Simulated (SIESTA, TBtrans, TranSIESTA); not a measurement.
# Green-function transport: N2 in line between two B chains (relaxed at zero bias, lead layers held), part 2 of 5

Wanted: T(E) and the current-voltage curve of N2 in line between two B chains (relaxed at zero bias, lead layers held). The current runs along the third cell vector; the first and last atoms are layers of the leads.

SIESTA 5.4.2, TranSIESTA 5.4.2 and TBtrans 5.4.2; PBEsol, numerical atomic orbitals (DZP), PseudoDojo norm-conserving files converted to PSML; Green functions with half-infinite leads (the session's first sound run).

So far. Step 2 (Relaxation with the leads held): The path lists 8 of the run's 9 geometries; the energy of the last one is missing from the table. From the first geometry to the last the energy changes by -0.572 eV. Step 3 (One principal layer of the lead): SIESTA lists orbital radii in bohr. The longest on the lead's atoms, 6.37 bohr, is 3.37 Å, so two such orbitals overlap up to 6.74 Å; the nearest atoms of layers two apart are 9.30 Å apart.

**4. Self-consistent junction, 0 V**

This step: PBEsol, numerical atomic orbitals (DZP), PseudoDojo norm-conserving files converted to PSML; open system by non-equilibrium Green functions (TranSIESTA 5.4.2).

System of this step: N2 in line between two B chains as built, then relaxed. The cell holds 16 atoms: 14 B and 2 N. Cell: a = 9.000 Å, b = 9.000 Å, c = 23.980 Å, α = 90.0°, β = 90.0°, γ = 90.0°. Regions: left electrode layer, 5 atoms (5 B); scattering region, 6 atoms (4 B and 2 N); right electrode layer, 5 atoms (5 B). Vacuum lies along a and b. The structure's axis is c.

The scattering region is made self-consistent with the leads attached; the density comes from a contour in the complex plane, and the charge is free to flow in or out.

Input file DEV.fdf:

```
SystemLabel DEV
NumberOfAtoms 16
NumberOfSpecies 2
%block ChemicalSpeciesLabel
  1 5 B
  2 7 N
%endblock ChemicalSpeciesLabel
LatticeConstant 1.0 Ang
%block LatticeVectors
  9.000000 0.000000 0.000000
  0.000000 9.000000 0.000000
  0.000000 0.000000 23.980000
%endblock LatticeVectors
AtomicCoordinatesFormat Ang
%block AtomicCoordinatesAndAtomicSpecies
  4.500000 4.500000 0.775000 1
  4.500000 4.500000 2.325000 1
  4.500000 4.500000 3.875000 1
  4.500000 4.500000 5.425000 1
  4.500000 4.500000 6.975000 1
  4.500000 4.500000 8.522176 1
  4.500000 4.500000 10.090143 1
  4.500000 4.500000 11.373360 2
  4.500000 4.500000 12.606649 2
  4.500000 4.500000 13.889846 1
  4.500000 4.500000 15.457827 1
  4.500000 4.500000 17.005000 1
  4.500000 4.500000 18.555000 1
  4.500000 4.500000 20.105000 1
  4.500000 4.500000 21.655000 1
  4.500000 4.500000 23.205000 1
%endblock AtomicCoordinatesAndAtomicSpecies
XC.Functional GGA
XC.Authors PBEsol
PAO.BasisSize DZP
PAO.EnergyShift 0.01 Ry
PAO.SplitNorm 0.15
Mesh.Cutoff 300 Ry
ElectronicTemperature 300 K
Spin non-polarized
MaxSCFIterations 200
SCF.MustConverge true
SCF.DM.Tolerance 0.002
SCF.H.Tolerance 0.03 eV
TS.SCF.DM.Tolerance 0.0001
TS.SCF.H.Tolerance 2.205e-04 Ry
SCF.Mixer.Method Pulay
SCF.Mixer.Weight 0.1
SCF.Mixer.History 10
WriteMullikenPop 1
%block kgrid.MonkhorstPack
  1 0 0 0.0
  0 1 0 0.0
  0 0 7 0.0
%endblock kgrid.MonkhorstPack
%block TS.Elecs
  Left
  Right
%endblock TS.Elecs
%block TS.Elec.Left
  HS ELEC.TSHS
  DM-init bulk
  chemical-potential Left
  semi-inf-direction -A3
  electrode-position 1
  bulk true
  Eta 0.0001 eV
  Out-of-core true
  tbt.Out-of-core false
%endblock TS.Elec.Left
%block TS.Elec.Right
  HS ELEC.TSHS
  DM-init bulk
  chemical-potential Right
  semi-inf-direction +A3
  electrode-position end -1
  bulk true
  Eta 0.0001 eV
  Out-of-core true
  tbt.Out-of-core false
%endblock TS.Elec.Right
%block TS.ChemPots
  Left
  Right
%endblock TS.ChemPots
%block TS.ChemPot.Left
  mu V/2
  contour.eq
    begin
      C-Left
      T-Left
    end
%endblock TS.ChemPot.Left
%block TS.Contour.C-Left
  part circle
  from -40.0 eV + V/2 to -10 kT + V/2
  points 25
  method g-legendre
%endblock TS.Contour.C-Left
%block TS.Contour.T-Left
  part tail
  from prev to inf
  points 10
  method g-fermi
%endblock TS.Contour.T-Left
%block TS.ChemPot.Right
  mu -V/2
  contour.eq
    begin
      C-Right
      T-Right
    end
%endblock TS.ChemPot.Right
%block TS.Contour.C-Right
  part circle
  from -40.0 eV - V/2 to -10 kT - V/2
  points 25
  method g-legendre
%endblock TS.Contour.C-Right
%block TS.Contour.T-Right
  part tail
  from prev to inf
  points 10
  method g-fermi
%endblock TS.Contour.T-Right
TS.Elecs.Neglect.Principal true
TS.Contours.Eq.Pole 2.5 eV
%block TS.Contours.nEq
  neq
%endblock TS.Contours.nEq
%block TS.Contour.nEq.neq
  part line
  from -|V|/2 - 5 kT to |V|/2 + 5 kT
  delta 0.02 eV
  method mid-rule
%endblock TS.Contour.nEq.neq
SaveElectrostaticPotential true
DM.UseSaveDM true
SolutionMethod transiesta
TS.Voltage 0 eV
TS.SCF.dQ.Converge false
TS.Contours.nEq.Eta 0.005 eV
```

Launch:

```console
OMP_NUM_THREADS=1 mpirun -n 2 siesta DEV.fdf > main.scf0.out
```

Output:

```text
[set-up: chosen lines alone; mixer, timer, moment and ruler lines and repeats of a warning are left out throughout]
                           *  WELCOME TO SIESTA  *
reinit: Reading from file DEV.fdf
reinit: System Label: DEV
# WARNING: This information might be incomplete!
siesta: System type = chain
initatomlists: Number of atoms, orbitals, and projectors:     16   208   128
redata: Spin configuration                          = none
redata: Mesh Cutoff                                 =   300.0000 Ry
redata: Max. number of SCF Iter                     =      200
Total number of electrons:    52.000000
siesta: k-grid: Number of k-points = 4
ts: Voltage                                         =    0.0000 Volts
ts: Electronic temperature                          =  300.000000 K
ts: Solution method                                 =    BTD
ts:           >> Electrodes <<
ts: >> Left
ts:   Semi-infinite direction for electrode         = negative wrt. E3
ts:   Chemical shift                                =    0.000000 eV
ts:   Electronic temperature                        =  300.000000 K
ts:   Bulk H, S in electrode region                 =    T
ts: >> Right
ts:   Semi-infinite direction for electrode         = positive wrt. E3
ts:   Chemical shift                                =    0.000000 eV
ts:   Electronic temperature                        =  300.000000 K
ts:   Bulk H, S in electrode region                 =    T
ts:            >> Residual contour <<
ts:    Number of poles                              =   16
ts:          >> Equilibrium contour <<
 Left principal cell is perfect!
 Right principal cell is perfect!
Attempting to read DM, EDM from TSDE file... Failed...
Attempting to read DM from file... Failed...
transiesta: Initialization run using siesta
InitMesh: MESH = 96 x 96 x 250 = 2304000
InitMesh: Mesh cutoff (required, used) =   300.000   300.389 Ry
[...]
iscf     Eharris(eV)        E_KS(eV)     FreeEng(eV)     dDmax    Ef(eV) dHmax(eV)
   scf:    1    -1652.670965    -1645.317069    -1645.317753  1.947156 -6.703616  6.478208
   scf:    2    -1644.702854    -1647.510909    -1647.513436  0.041682 -6.689580  7.138392
   scf:    3    -1649.195316    -1648.704555    -1648.708376  0.012554 -6.540999  3.834816
   scf:    4    -1649.528955    -1649.293671    -1649.301283  0.030007 -6.175102  3.818948
   scf:    5    -1649.768671    -1649.888180    -1649.892110  0.048747 -5.496158  1.217736
   scf:    6    -1650.023122    -1650.009271    -1650.015307  0.009762 -5.513585  0.181768
   scf:    7    -1650.012231    -1650.012793    -1650.019443  0.002875 -5.506436  0.164752
   scf:    8    -1650.016574    -1650.014960    -1650.021396  0.000792 -5.513333  0.100830
   scf:    9    -1650.015659    -1650.015948    -1650.022134  0.001203 -5.522615  0.093625
   scf:   10    -1650.012302    -1650.014605    -1650.020597  0.001498 -5.534235  0.195890
   scf:   11    -1650.015560    -1650.016420    -1650.022737  0.001674 -5.546404  0.049016
   scf:   12    -1650.015927    -1650.016281    -1650.022686  0.000507 -5.547270  0.040852
   scf:   13    -1650.016563    -1650.016489    -1650.022803  0.000349 -5.551446  0.023480
SCF Convergence by DM+H criterion
max |DM_out - DM_in|         :     0.0003486033
max |H_out - H_in|      (eV) :     0.0234804572
SCF cycle converged after 13 iterations
[...]
*  WELCOME TO TRANSIESTA  *
[...]
transiesta: Initializing bulk DM in electrodes.
[...]
transiesta: Charge distribution, target =     52.00000
Total charge                  [Q]  :     51.83205
Device                        [D]  :     20.26730
Left                          [E1] :    13.66289
Left                 / device [C1] :     1.45094
Right                         [E2] :    13.66289
Right                / device [C2] :     1.45093
Other                         [O]  :      1.33711
Excess charge                [dQ]  : -1.67947E-01
ts-q:         D        E1        C1        E2        C2         dQ
ts-q:    20.743    13.663     1.245    13.663     1.246 -0.103E+00
[...]
iscf     Eharris(eV)        E_KS(eV)     FreeEng(eV)     dDmax    Ef(eV) dHmax(eV)
ts-scf:    1    -2163.146199    -2164.084025    -2164.084025  0.212880 -5.551446  1.209809
ts-q:    20.401    13.663     1.381    13.663     1.380 -0.175E+00
ts-scf:    2    -2166.173544    -2165.239206    -2165.239206  0.148821 -5.551446  0.593458
ts-q:    20.500    13.663     1.437    13.663     1.438  0.372E-01
ts-scf:    3    -2169.562645    -2167.426221    -2167.426221  0.060555 -5.551446  0.618985
ts-q:    20.375    13.663     1.426    13.663     1.426 -0.110E+00
ts-scf:    4    -2164.667960    -2166.086257    -2166.086257  0.041683 -5.551446  0.295620
ts-q:    20.388    13.663     1.446    13.663     1.447 -0.565E-01
ts-scf:    5    -2166.977656    -2166.528575    -2166.528575  0.023674 -5.551446  0.047316
ts-q:    20.380    13.663     1.454    13.663     1.450 -0.530E-01
ts-scf:    6    -2166.500627    -2166.514605    -2166.514605  0.012461 -5.551446  0.060874
ts-q:    20.379    13.663     1.453    13.663     1.453 -0.521E-01
ts-scf:    7    -2166.511750    -2166.513219    -2166.513219  0.004130 -5.551446  0.037009
ts-q:    20.390    13.663     1.454    13.663     1.454 -0.400E-01
ts-scf:    8    -2166.702501    -2166.607048    -2166.607048  0.002895 -5.551446  0.090012
ts-q:    20.344    13.663     1.454    13.663     1.454 -0.851E-01
ts-scf:    9    -2165.775441    -2166.199437    -2166.199437  0.013195 -5.551446  0.218106
ts-q:    20.384    13.663     1.454    13.663     1.454 -0.458E-01
ts-scf:   10    -2166.935523    -2166.565670    -2166.565670  0.012091 -5.551446  0.038408
ts-q:    20.371    13.663     1.452    13.663     1.452 -0.616E-01
ts-scf:   11    -2166.260334    -2166.414913    -2166.414913  0.004508 -5.551446  0.053387
ts-q:    20.375    13.663     1.453    13.663     1.453 -0.563E-01
ts-scf:   12    -2166.517874    -2166.465875    -2166.465875  0.001526 -5.551446  0.022174
ts-q:    20.378    13.663     1.453    13.663     1.453 -0.527E-01
ts-scf:   13    -2166.534533    -2166.499865    -2166.499865  0.001031 -5.551446  0.002073
ts-q:    20.379    13.663     1.453    13.663     1.453 -0.524E-01
ts-scf:   14    -2166.506014    -2166.502907    -2166.502907  0.000091 -5.551446  0.000068
SCF Convergence by DM+H criterion
max |DM_out - DM_in|         :     0.0000909436
max |H_out - H_in|      (eV) :     0.0000683742
     Q(TS) - Q(dev)          :    -0.0523958548
SCF cycle converged after 14 iterations
[...]
siesta: E_KS(eV) =            -1650.1074
[...]
Max    0.551162    constrained
[...]
Max    0.393310    constrained
[...]
transiesta: Charge distribution, target =     52.00000
Total charge                  [Q]  :     51.94760
Device                        [D]  :     20.37857
Left                          [E1] :    13.66289
Left                 / device [C1] :     1.45307
Right                         [E2] :    13.66289
Right                / device [C2] :     1.45307
Other                         [O]  :      1.33711
Excess charge                [dQ]  : -5.23959E-02
[...]
siesta: Final energy (eV):
siesta:  Band Struct. =    -568.444019
siesta:       Kinetic =    1064.759051
siesta:       Hartree =    1936.394062
siesta:         Edftu =       0.000000
siesta:       Eso     =       0.000000
siesta:    Ext. field =       0.000000
siesta:         Exch. =    -530.524520
siesta:         Corr. =     -59.819531
siesta:     Bulk bias =       0.000000
siesta:   Exch.-corr. =    -590.344052
siesta:  Ion-electron =   -4823.012758
siesta:       Ion-ion =     762.096330
siesta:       Ekinion =       0.000000
siesta: D3 dispersion =       0.000000
siesta:         Total =   -1650.107367
ts:         E-dN  =       0.000000
ts:     Band Stru =    -302.887684
ts:       Kinetic =     595.632933
ts:      Ion-elec =   -4870.282180
ts:         Total =   -2166.502907
siesta:         Fermi =      -5.551446
siesta: Atomic forces (eV/Ang):
siesta:      1    0.000000    0.000000    0.008115
siesta:      2   -0.000000    0.000000    0.022373
siesta:      3   -0.000000   -0.000000    0.027733
siesta:      4   -0.000000   -0.000000   -0.252635
siesta:      5   -0.000000    0.000000    0.551162
siesta:      6    0.000000   -0.000000   -0.393310
siesta:      7   -0.000000   -0.000000    0.184109
siesta:      8   -0.000000   -0.000000   -0.107399
siesta:      9    0.000000    0.000000    0.105966
siesta:     10   -0.000000    0.000000   -0.182281
siesta:     11    0.000000   -0.000000    0.392822
siesta:     12    0.000000   -0.000000   -0.551087
siesta:     13    0.000000    0.000000    0.252649
siesta:     14    0.000000   -0.000000   -0.027729
siesta:     15    0.000000   -0.000000   -0.022370
siesta:     16   -0.000000    0.000000   -0.008113
siesta: ----------------------------------------
siesta:    Tot   -0.000000   -0.000000    0.000004
[...]
WARNING: BASIS_ENTHALPY and BASIS_HARRIS_ENTHALPY files are deprecated. They will be removed in future releases.
[...]
Mulliken Atomic Populations:
Atom #   charge [q] valence [e]  Species
     1    -0.000000    3.000000  B
     2     0.000000    3.000000  B
     3    -0.000230    3.000230  B
     4    -0.007644    3.007644  B
     5    -0.050108    3.050108  B
     6    -0.037677    3.037677  B
     7    -0.353118    3.353118  B
     8     0.474974    4.525026  N
     9     0.474994    4.525006  N
    10    -0.353138    3.353138  B
    11    -0.037674    3.037674  B
    12    -0.050108    3.050108  B
    13    -0.007643    3.007643  B
    14    -0.000230    3.000230  B
    15     0.000000    3.000000  B
    16     0.000000    3.000000  B
--------------------
 Total     0.052396
[...]
dhscf: Vacuum level (max, mean) =   -0.148246   -0.279813 eV
[...]
Job completed
Job completed
```

Elapsed: 39 s, on 2 MPI ranks of Arm Neoverse V1, shared host; peak memory 0.71 GiB.

This step gave:

| Quantity | Value |
| --- | --- |
| orbitals | 208 |
| excess charge of the open region | -0.0524 e |

The open region is not held to a fixed charge; it ends 0.052 electron under neutrality, which can shift levels.

**5. T(E) at 0 V**

This step: PBEsol, numerical atomic orbitals (DZP), PseudoDojo norm-conserving files converted to PSML; open system by non-equilibrium Green functions (TBtrans 5.4.2).

T(E) comes from the Green function of the saved Hamiltonian with both leads attached, energy by energy.

Input file TBT.fdf:

```
TS.Voltage 0 eV
%block TBT.k
  1 0 0 0.0
  0 1 0 0.0
  0 0 1 0.0
%endblock TBT.k
%block TBT.Contour.line
  from -2.0125 eV to 2.0125 eV
  delta 0.025 eV
  method mid-rule
%endblock TBT.Contour.line
TBT.T.Bulk true
TBT.DOS.Gf true
TBT.T.Eig 3
TBT.Elecs.Eta 0.0001 eV
TBT.DOS.A true
TBT.Current.Orb true
%include DEV.fdf
```

Launch:

```console
OMP_NUM_THREADS=1 mpirun -n 2 tbtrans TBT.fdf > main.tbt0.out
```

Output:

```text
[set-up: chosen lines alone; mixer, timer, moment and ruler lines and repeats of a warning are left out throughout]
                           *  WELCOME TO TBtrans  *
reinit: Reading from file TBT.fdf
reinit: System Label: DEV
tbt: Number of transport k-points = 1
tbt: Electronic temperature (reference)             =  300.0000 K
tbt: No applied bias
tbt:           >> Electrodes <<
tbt: >> Left
tbt:   Chemical shift                               =    0.000000 eV
tbt:   Electronic temperature                       =  300.000000 K
tbt:   Electrode self-energy imaginary Eta          =  0.1000E-03 eV
tbt: >> Right
tbt:   Chemical shift                               =    0.000000 eV
tbt:   Electronic temperature                       =  300.000000 K
tbt:   Electrode self-energy imaginary Eta          =  0.1000E-03 eV
ts:              >> TBtrans contour <<
 Left principal cell is perfect!
 Right principal cell is perfect!
Region (6): [A]-device
  [ 6 -- 11 ]
  [ 1 -- 5 ]
  [ 6 -- 10 ]
  [ 12 -- 16 ]
  [ 7 -- 11 ]
Region (2): [TRI] device region
tbt: [memory] sum of electrode and sparse: 0.991 MB
tbt: Estimated file size of DEV.TBT.nc: 3.871 MB
[...]
Currents (ensure entire Fermi function window):
Left -> Right, V [V] / I [A]:  0.00000     V /  0.00000     A
Left -> Right, V [V] / P [W]:  0.00000     V /  0.00000     W
```

The job ended after 3 s (2 MPI ranks; peak memory 0.18 GiB).

This step gave:

```
transmission at the Fermi level : 1.246
open channels of the lead       : 1.999
conductance                     : 1.246 G₀
thermopower                     : -0.1322 μV/K
```

One spin; set to 0 where a lead has no channel. Table of transmission by energy, zero at the Fermi level:

energy (eV), transmission and a bar:
```
   -2.000       0.00 
   -1.800       0.00 
   -1.600       0.00 
   -1.400       0.00 
   -1.200       0.00 
   -1.000       0.00 
   -0.800       0.60 ##############
   -0.600       1.00 ########################
   -0.400       1.16 ############################
   -0.200       1.23 ##############################
    0.000       1.25 ##############################
    0.025       1.25 ##############################
    0.200       1.24 ##############################
    0.400       1.22 #############################
    0.600       1.20 #############################
    0.800       1.18 ############################
    1.000       1.15 ############################
    1.200       1.13 ###########################
    1.400       1.12 ###########################
    1.600       1.11 ###########################
    1.800       1.10 ##########################
    2.000       1.10 ##########################
```

Mulliken DOS an atom, one spin over height of the atomic layer and energy from the Fermi level.

log10 of the mean of each cell in states/eV. Values, 12 rows by 6 columns:
```
-0.7 -1.0 -1.2 -1.2 -1.0 -0.7
-0.7 -1.0 -1.2 -1.2 -1.0 -0.7
-0.6 -1.0 -1.2 -1.2 -1.0 -0.6
-0.6 -1.0 -1.1 -1.1 -1.0 -0.6
-0.6 -1.0 -1.1 -1.1 -1.0 -0.6
-0.6 -1.0 -1.1 -1.1 -1.0 -0.6
-0.6 -1.0 -1.1 -1.1 -1.0 -0.6
-0.6 -1.0 -1.1 -1.1 -1.0 -0.6
-0.8 -1.2 -1.4 -1.4 -1.2 -0.8
-4.1 -4.5 -4.9 -4.9 -4.5 -4.1
-4.0 -4.0 -4.2 -4.2 -4.0 -4.0
-2.2 -1.7 -1.8 -1.8 -1.7 -2.2
```
Columns: height of the atomic layer (Å) from 8.52 to 15.5 (not evenly spaced); rows upwards: energy from the Fermi level (eV) from -2 to 2.

One spin. Open channels of the lead against energy, zero at the Fermi level:

```csv
energy (eV),open channels of the lead
-1.000,1.7e-7
-0.900,2.00
-0.800,2.00
-0.700,2.00
-0.600,2.00
-0.500,2.00
-0.400,2.00
-0.300,2.00
-0.200,2.00
-0.100,2.00
0.000,2.00
0.100,2.00
0.200,2.00
0.300,2.00
0.400,2.00
0.500,2.00
0.600,2.00
0.700,2.00
0.800,2.00
0.900,2.00
1.000,2.00
1.100,2.00
1.200,2.00
1.300,2.00
1.400,2.00
1.500,2.00
1.600,2.00
1.700,2.00
1.800,2.00
1.900,2.00
2.000,2.00
```

The density of states, device has structure finer than the step of the table below, so its rows give means over 0.1 eV, whole bins alone (the curve runs from -2 to 2 eV). Peaks (eV: height): -1.75: 0.667, -0.28: 0.922.

One spin; device region. Density of states, device against energy, zero at the Fermi level; means over each step:

```csv
energy (eV),"density of states, device (states/eV)"
-1.9,5.4e-4
-1.8,0.0869
-1.7,0.0891
-1.6,6.3e-4
-1.5,3.4e-4
-1.4,2.7e-4
-1.3,2.5e-4
-1.2,2.5e-4
-1.1,2.7e-4
-1.0,4.2e-4
-0.9,0.386
-0.8,0.727
-0.7,0.838
-0.6,0.887
-0.5,0.909
-0.4,0.919
-0.3,0.922
-0.2,0.921
-0.1,0.918
0.0,0.913
0.1,0.907
0.2,0.900
0.3,0.892
0.4,0.884
0.5,0.875
0.6,0.865
0.7,0.855
0.8,0.845
0.9,0.834
1.0,0.823
1.1,0.812
1.2,0.800
1.3,0.789
1.4,0.777
1.5,0.765
1.6,0.753
1.7,0.741
1.8,0.729
1.9,0.718
```

Table of eigenchannel transmission by energy, zero at the Fermi level:

```csv
energy (eV),channel 1 = channel 2,channel 3
-2.000,6.2e-11,9.5e-12
-1.800,3.3e-9,9.7e-12
-1.600,1.2e-9,9.9e-12
-1.400,7.6e-10,1.0e-11
-1.200,1.7e-9,1.0e-11
-1.000,2.3e-8,1.0e-11
-0.800,0.300,1.0e-11
-0.600,0.499,1.0e-11
-0.400,0.581,1.0e-11
-0.200,0.614,1.0e-11
0.000,0.623,1.0e-11
0.200,0.620,1.0e-11
0.400,0.612,1.0e-11
0.600,0.600,1.0e-11
0.800,0.588,1.0e-11
1.000,0.577,1.0e-11
1.200,0.567,1.0e-11
1.400,0.560,1.0e-11
1.600,0.554,1.0e-11
1.800,0.550,1.0e-11
2.000,0.549,1.0e-11
```

The conductance is 1.25 G0. The largest eigenchannels at the Fermi level pass 0.62 and 0.62. By hand: With G0 = 2e²/h = 77.48 µS, G = 1.25 × 77.48 µS = 96.5 µS, a resistance of 10.4 kΩ. The shot noise follows from the channels: F = ΣT(1 − T)/ΣT = 0.470 / 1.25 = 0.38.

(Continued in part 3 of 5.)

[Logs are printed without paths, hosts, clocks, repeated set-up lines and the standing remarks that a program may print on its own settings, such as how far it seeks lower states.]

[Hosts, paths, dates, database ids (printed as entryN), source tags and the programs' standing remarks are cut or masked in the printed files.]

[The hand estimate by Mott's formula is printed only where it lies within 25 % of the full integral.]
